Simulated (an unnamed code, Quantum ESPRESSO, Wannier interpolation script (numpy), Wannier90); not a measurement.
# 1T MoI2 monolayer in the unnamed code and in Quantum ESPRESSO with Wannier90, part 2 of 2

Aim: run one cell of 1T MoI2 monolayer through two programs and see how far the Hall conductivities agree.

unnamed code, and Quantum ESPRESSO with Wannier90; PBE, plane waves, spinors with spin–orbit coupling; Wannier interpolation.

So far. Step 7 (Sums over the zone): On the meshes from coarse to fine the spin Hall component z:xy at 100 K reads -0.039, -0.036 and -0.037 (hbar/e) e²/h. The value is small.

**8. SCF on spinors, Quantum ESPRESSO**

Level of this step: PBE plane-wave DFT on spinors with spin-orbit coupling, PseudoDojo norm-conserving fully relativistic potentials (Quantum ESPRESSO).

The second program starts from the same cell and the same pattern of moments (typed as fractions of the valence charge, somewhat larger).

Starting order: parallel moments, majority spin along (0.00, 0.00, 1.00).

Contents of scf.in:

```
&control
  calculation = 'scf', prefix = 'w', outdir = './tmp', pseudo_dir = './pseudo'
/
&system
  ibrav = 0, nat = 3, ntyp = 2
  ecutwfc = 68
  occupations = 'smearing', smearing = 'fd', degauss = 0.003675
  nbnd = 39
  noncolin = .true., lspinorb = .true.
  starting_magnetization(1) = 0.214, angle1(1) = 0.0000, angle2(1) = 0.0000
/
&electrons
  conv_thr = 1e-09, mixing_beta = 0.4, mixing_mode = 'plain', electron_maxstep = 100
/
CELL_PARAMETERS angstrom
 4.01107264 0.00000000 -0.00000000
 -2.00553632 3.47369080 0.00000000
 -0.00000000 0.00000000 16.38000000
ATOMIC_SPECIES
 Mo 1.0 Mo.upf
 I 1.0 I.upf
ATOMIC_POSITIONS crystal
 Mo 0.00000000 -0.00000000 0.50000000
 I 0.33333333 0.66666667 0.59808180
 I 0.66666667 0.33333333 0.40191820
K_POINTS automatic
 6 6 1 0 0 0
```

On the command line:

```
> OMP_NUM_THREADS=1 mpirun -n 4 pw.x -nk 4 -in scf.in > scf.out
```

Log:

```text
[excerpt: banner, timings and solver notes left out]
Program PWSCF v.7.5 starts
     bravais-lattice index     =            0
     lattice parameter (alat)  =       7.5798  a.u.
     unit-cell volume          =    1540.1470 (a.u.)^3
     number of atoms/cell      =            3
     number of atomic types    =            2
     number of electrons       =        28.00
     number of Kohn-Sham states=           39
[...]
Called by *egterg:
     Called by h_psi:
     General routines
     Parallel routines
=------------------------------------------------------------------------------=
   JOB DONE.
=------------------------------------------------------------------------------=
=------------------------------------------------------------------------------=
   JOB DONE.
=------------------------------------------------------------------------------=
[key lines of the parts left out:]
total magnetization       =     0.00    -0.00     1.99 Bohr mag/cell
!    total energy              =    -192.28135997 Ry
the Fermi energy is     1.4235 ev
convergence has been achieved in  12 iterations
```

Read from the output:

* Fermi energy: 1.423 eV
* magnetization: 0, 0, 1.99 μB
* absolute magnetization: 2.07 μB

The run ends ferromagnetic, in the typed pattern.

**9. Non-self-consistent run**

This interface needs every point of a uniform mesh, without symmetry, and many empty states for the outer window.

Contents of nscf.in:

```
&control
  calculation = 'nscf', prefix = 'w', outdir = './tmp', pseudo_dir = './pseudo', verbosity = 'low'
/
&system
  ibrav = 0, nat = 3, ntyp = 2
  ecutwfc = 68
  occupations = 'smearing', smearing = 'fd', degauss = 0.003675
  nbnd = 102
  noncolin = .true., lspinorb = .true.
  starting_magnetization(1) = 0.214, angle1(1) = 0.0000, angle2(1) = 0.0000
  nosym = .true., noinv = .true.
/
&electrons
  conv_thr = 1e-09, mixing_beta = 0.4, mixing_mode = 'plain', electron_maxstep = 100, diago_full_acc = .true.
/
CELL_PARAMETERS angstrom
 4.01107264 0.00000000 -0.00000000
 -2.00553632 3.47369080 0.00000000
 -0.00000000 0.00000000 16.38000000
ATOMIC_SPECIES
 Mo 1.0 Mo.upf
 I 1.0 I.upf
ATOMIC_POSITIONS crystal
 Mo 0.00000000 -0.00000000 0.50000000
 I 0.33333333 0.66666667 0.59808180
 I 0.66666667 0.33333333 0.40191820
K_POINTS crystal
16
 0.0000000000 0.0000000000 0.0000000000 0.06250000
 0.0000000000 0.2500000000 0.0000000000 0.06250000
 0.0000000000 0.5000000000 0.0000000000 0.06250000
 ... (the rest of the uniform mesh)
```

On the command line:

```
> OMP_NUM_THREADS=1 mpirun -n 4 pw.x -nk 4 -in nscf.in > nscf.out
```

Log:

```text
[excerpt: banner, timings and solver notes left out]
[banner, memory and clock lines left out]
     bravais-lattice index     =            0
     lattice parameter (alat)  =       7.5798  a.u.
     unit-cell volume          =    1540.1470 (a.u.)^3
     number of atoms/cell      =            3
     number of atomic types    =            2
     number of electrons       =        28.00
     number of Kohn-Sham states=          102
     kinetic-energy cutoff     =      68.0000  Ry
     charge density cutoff     =     272.0000  Ry
[...]
11.1673  11.2418  11.2528  11.2953  11.6262  11.7085  12.0136  12.1486
    13.3681  13.4522  13.7469  13.8308  13.8738  13.9276  14.0975  14.2405
    14.4566  14.5914  14.7723  14.8963  15.0635  15.1756  15.2544  15.4115
    15.7868  15.8843  15.9322  15.9681  16.1862  16.3187  16.9806  17.0025
    17.1275  17.1394  17.3224  17.4207  18.5801  18.7010
     the Fermi energy is     1.5201 ev
     (compare with:     1.4235 eV, computed in scf)
     XML data file, pseudopotentials, collected wavefunctions
```

**10. The interface to Wannier90**

Overlaps between neighbouring points give spreads and the position operator; the spin matrices serve the spin current.

Contents of pw2wan.in:

```
&inputpp
  outdir = './tmp', prefix = 'w', seedname = 'w'
  write_mmn = .true., write_amn = .true., write_spn = .true., spn_formatted = .true.
/
```

On the command line:

```
> OMP_NUM_THREADS=1 mpirun -n 4 pw2wannier90.x -in pw2wan.in > pw2wannier90.out
```

Log:

```text
[excerpt: banner, timings and solver notes left out]
[banner, memory and clock lines left out]
     Reading nscf_save data
     ./tmp/w.save/
     IMPORTANT: XC functional enforced from input :
     Exchange-correlation= PBE
                           (   1   4   3   4   0   0   0)
     Any further DFT definition will be discarded
     Please, verify this is what you really want
     Reading collected, re-writing distributed wavefunctions
      Spin CASE ( non-collinear )
  Wannier mode is: standalone
  -----------------
  *** Reading nnkp
  -----------------
[...]
0.000000    0.000000    2.041848  2  1  1    1.000000
[... cut ...]
  *** Compute  A projections
  Number of local k points =       16
  AMN calculated
  ---------------
  *** Compute  M
  ---------------
  Number of local k points =       16
  MMN calculated
  ------------------
  *** Compute  Spin
  ------------------
  Number of local k points =       16
  SPIN calculated
  *** Orbital terms are not computed
  *** SHC terms are not computed
  ----------------
  *** Write bands
  ----------------
  *** Plot info is not printed
  *** Parity info is not printed
  ------------
  *** Stop pp
  ------------
     Internal routines:
     Internal routines:
```

**11. Wannier90**

The subspace is chosen for smoothness across the zone with the frozen states kept; with no localisation steps the functions are the projections of the trial orbitals on that subspace.

Contents of w.win:

```
num_wann = 28
num_bands = 94
exclude_bands = 1-8
dis_win_max = 17.13
dis_froz_max = 3.81
dis_num_iter = 40
dis_conv_tol = 1e-7
dis_mix_ratio = 0.8
num_iter = 0
conv_tol = 1e-6
conv_window = 4
num_print_cycles = 50
guiding_centres = true
spinors = true
spn_formatted = true
write_u_matrices = true
begin projections
f=0.000000,-0.000000,0.500000:s;d
f=0.333333,0.666667,0.598082:s;p
f=0.666667,0.333333,0.401918:s;p
end projections
begin unit_cell_cart
ang
 4.01107264 0.00000000 -0.00000000
 -2.00553632 3.47369080 0.00000000
 -0.00000000 0.00000000 16.38000000
end unit_cell_cart
begin atoms_frac
Mo 0.00000000 -0.00000000 0.50000000
I 0.33333333 0.66666667 0.59808180
I 0.66666667 0.33333333 0.40191820
end atoms_frac
mp_grid = 4 4 1
begin kpoints
 0.0000000000 0.0000000000 0.0000000000
 0.0000000000 0.2500000000 0.0000000000
 0.0000000000 0.5000000000 0.0000000000
 ... (the rest of the uniform mesh)
end kpoints
```

On the command line:

```
> OMP_NUM_THREADS=1 mpirun -n 4 wannier90.x w > wannier90.out
```

Log:

```text
[excerpt: banners, tables of k-points and intermediate centres left out]
                                    SYSTEM
                                    ------
                              Lattice Vectors (Ang)
                    a_1     4.011073   0.000000  -0.000000
                    a_2    -2.005536   3.473691   0.000000
                    a_3    -0.000000   0.000000  16.380000
                   Unit Cell Volume:     228.22624  (Ang^3)
                        Reciprocal-Space Vectors (Ang^-1)
                    b_1     1.566460   0.904396   0.000000
[...]
 All done: wannier90 exiting
```

Wannier90's subspace iteration was stopped at its cap, which is common practice; the check of the interpolation is the first test of the model.

Read from the output:

| Quantity | Value |
| --- | --- |
| gauge-invariant spread | 41.54 Å² |
| diagonal spread | 0.03135 Å² |
| off-diagonal spread | 11.98 Å² |
| total spread | 53.55 Å² |

Interpolated by postw90 (geninterp) along a path through the zone, the model misses the run's bands near the Fermi energy by 27 meV r.m.s. (110 meV at most).

**12. Berry-phase sums**

The same sums are made on Wannier90's model.

A script takes Wannier90's subspace and gauge as they are, with no iterations of its own, and reads the exact spin matrices. Pairs of states closer than 0.02 eV are damped in the spin and orbital sums (the key broadening serves the optics alone). Meshes are rounded to multiples of the Wannier mesh, and the results are averaged over the point group, which imposes its zeros and equalities. The cell holds 16.4 Å along the normal, vacuum included. Logs give S/cm of that cell; tables and results give the sheet's conductance, and components with a current or field along the normal have no meaning. The axis is that of the majority spin, which the programs print as a positive magnetization.

Contents of berry.in:

```
seed = w
model = wannier90
reduce_mesh = true
fermi_energy = 1.42352
temperature = 100
threads = 4
electrons = 20
moments = -0.000 0.000 1.605  0.000 -0.000 0.007  0.000 -0.000 0.007
meshes = 48 48 1  100 100 1  152 152 1
outer_window = -13.74 17.13
frozen_window = -13.74 3.81
broadening = 0.1
plane = -0.5 -0.5 -0.0  1 0 0  0 1 0
plane_points = 61
node_window = 0.2
node_mesh = 14
```

On the command line:

```
> python berry.py berry.in
```

Log:

```text
Wannier interpolation of Berry-phase quantities

 bands 94, functions 28, k-points 16 (4 4 1), neighbours 8
 states in the outer window: 89 to 92; frozen: 26 to 27
 subspace: Omega_I = 41.5443 A^2 [...]; least singular value of the projections 1.78e-01; [...]; share on the trial orbitals 0.9489
 total spread 53.5526 A^2
   n      centre (A)                     spread (A^2)
   1    0.0000    0.0000    8.1900     3.4590
   2    0.0000    0.0000    8.1900     2.8032
   3    0.0000    0.0000    8.1900     1.4657
   4    0.0000    0.0000    8.1900     1.7390
   5    0.0000    0.0000    8.1900     1.5581
   6    0.0000    0.0000    8.1900     1.7424
[...]
sums are averaged over 12 operations of the point group (6 with time reversal)
 Fermi level of the model for 20 electrons at 100 K: 1.4324 eV (+9 meV from the typed one)
 model ready after 1 s

 anomalous Hall conductivity at the Fermi level (S/cm)
   mesh            T = 0: yz          zx          xy    |  T: yz          zx          xy       seconds   points summed
   48   48    1          0.0         0.0       -26.8  |         0.0         0.0       -25.6       0.9      2304
  100  100    1          0.0         0.0       -23.7  |         0.0         0.0       -25.5       0.4      1040
  152  152    1          0.0         0.0       -27.0  |         0.0         0.0       -25.9       0.8      2240
 mesh 48 48 1: spin Hall z:xy x:yz y:zx     -14.3      -2.1      -2.3; orbital    -443.8     -79.3     624.5; Nernst   0.000   0.000   0.042
 mesh 100 100 1: spin Hall z:xy x:yz y:zx     -14.3      -2.1      -2.3; orbital    -443.9     -79.3     625.3; Nernst   0.000   0.000   0.049
 mesh 152 152 1: spin Hall z:xy x:yz y:zx     -14.5      -2.1      -2.3; orbital    -442.9     -79.3     622.3; Nernst   0.000   0.000   0.051
 largest part removed by the averaging on the shifted mesh 48 48 1 (noise of model and mesh): ahc 0, shc 0, ohc 2

 at the Fermi level, T = 100 K: states below 20.000, density of states 1.077 /eV a cell
 anomalous Nernst conductivity yz zx xy (A/(m K)):     0.000     0.000     0.051
 plasma energies xx yy zz (eV):    1.365    1.365    0.000
 spin moment of the model (muB):    0.000    0.000    1.992
 orbital moment about the atoms (muB):   0.0000   0.0000   0.0461
 spin Hall conductivity ((hbar/e) S/cm); rows current, columns field
   x        -9.3        0.0        0.0
             0.0        9.3       -2.1
             0.0        2.3        0.0
   y         0.0        9.3        2.1
             9.3        0.0        0.0
            -2.3        0.0        0.0
   z         0.0      -14.5        0.0
            14.5        0.0        0.0
             0.0        0.0        0.0
 orbital (atom-centred) Hall conductivity ((hbar/e) S/cm); rows current, columns field
   x      -145.9        0.0        0.0
             0.0      145.9      -79.3
             0.0     -622.3        0.0
   y         0.0      145.9       79.3
           145.9        0.0        0.0
           622.3        0.0        0.0
   z         0.0     -442.9        0.0
           442.9        0.0        0.0
             0.0        0.0        0.0
[...]
curvature map on 61 x 61 points: largest |Omega| x y z (A^2)        0.2        0.2        7.7

 touching points of neighbouring bands within 0.2 eV: 0 found (0 s; the search isn't exhaustive)
    k (fractional)              lower band  E-EF (eV)  Chern number

 done after 5 s
```

The job ended after 5 s (4 threads; peak memory 0.15 GiB).

The model follows the run's bands within 1.5 eV of the Fermi energy to 27 meV r.m.s. and 110 meV at worst, inside the 50 and 400 meV that were set as limits.

On the meshes from coarse to fine the Hall conductance at 100 K reads -0.108, -0.108 and -0.109 e²/h. The value is small, and the last step changes it by about 0.001.

On the meshes from coarse to fine the spin Hall component z:xy at 100 K reads -0.060, -0.060 and -0.061 (hbar/e) e²/h. The value is small, and the last step changes it by about 8.5e-4.

**13. The two chains compared**

Potentials: norm-conserving in the unnamed code, norm-conserving in Quantum ESPRESSO (PseudoDojo in both, but not the same files for I). Cutoffs 870 and 925.2 eV, self-consistent meshes 6×6×1 and 6×6×1, smearing 0.05 and 0.05 eV.

```tsv
quantity	unnamed code	Quantum ESPRESSO
Hall conductivity, xy (e²/h)	-0.08	-0.109
Nernst conductivity, xy (nA/K)	0.098	0.084
spin Hall conductivity ((hbar/e) e²/h)	-0.037	-0.061
miss along the path near the Fermi energy, r.m.s. (eV)	0.02410	0.0271
```

The runs together. The anomalous Hall conductivity by shift of the Fermi energy, zero at the neutral filling:

```tsv
shift of the Fermi energy (eV)	unnamed code (e²/h)	Quantum ESPRESSO (e²/h)
-1.50	-0.814	-0.743
-1.35	-0.248	-0.328
-1.20	0.03	0.023
-1.05	0.075	0.044
-0.95	0.022	0.008
-0.80	1.63	1.67
-0.65	0.033	0.03
-0.50	0.079	0.089
-0.35	-0.027	-0.01
-0.20	0.911	0.886
-0.05	-0.005	-0.037
0.00	-0.08	-0.11
0.05	-0.107	-0.126
0.20	-0.02	-0.004
0.35	-0.031	-0.015
0.50	-0.258	-0.243
0.65	-1.30	-1.02
0.80	0.882	0.935
0.95	-0.174	-0.351
1.05	-0.466	-1.04
1.20	0.462	0.359
1.35	0.879	0.093
1.50	0.574	0.611
```

**14. Results**

| Quantity | Value |
| --- | --- |
| Hall conductivity, xy, the unnamed code | -0.08 e²/h |
| Hall conductivity, xy, Quantum ESPRESSO | -0.109 e²/h |
| spin Hall conductivity, the unnamed code | -0.037 (hbar/e) e²/h |
| spin Hall conductivity, Quantum ESPRESSO | -0.061 (hbar/e) e²/h |

The Hall conductivities, -0.08 and -0.109, differ by 27 % of the larger, more than the last mesh step of either sum. The cause can lie in the models or in the self-consistent states themselves; these runs don't tell which. The spin Hall conductivities, -0.037 and -0.061, differ by 39 % of the larger, more than the last mesh step of either sum. The cause can lie in the models or in the self-consistent states themselves; these runs don't tell which. A shift of the Fermi energy by ±0.1 eV moves the largest component of the unnamed-code model between -0.107 and 0.14 e²/h, so doping, disorder or another functional can change it much. Over the scan the two curves (xy) lie furthest apart at a shift of 0.85 eV (3.68 against 2.84), which is 23 % of the larger curve's peak; it is a single point of the scan and may be an artefact of the mesh. Both models are summed by one script on like meshes, so this tests the states and the Wannier functions, not the sum. The spin operators differ too: projected for the unnamed code, exact for Quantum ESPRESSO. The self-consistent runs give net moments of 1.99 and 1.99 μB a cell. In the results only the spin Hall component with the spin along the moments is given; where spin–orbit splittings are small, it also hangs on the damping of close pairs (0.02 eV here). Only the intrinsic part is computed; wherever there are carriers, scattering adds side-jump and skew parts of either sign. The typed magnetic state was kept; it was not shown to be the lowest, and a real sample may order otherwise. Without a Hubbard U, semilocal functionals describe the d shells of such compounds poorly.

[Logs and program files are shortened in this print: banners, set-up blocks, solver, clock and traceback lines can be left out without a mark of their own.]

[Logs are printed without paths, hosts, clocks, repeated set-up lines and the standing remarks that a program may print on its own settings, such as how far it seeks lower states.]

[Hosts, paths, dates, database ids (printed as entryN), source tags and the programs' standing remarks are cut or masked in the printed files.]

[Where a cell is said to come from a database of computed structures, the database is the Materials Project.]

[Lattice constants of own cells that a recipe calls measured were typed without a cited source.]
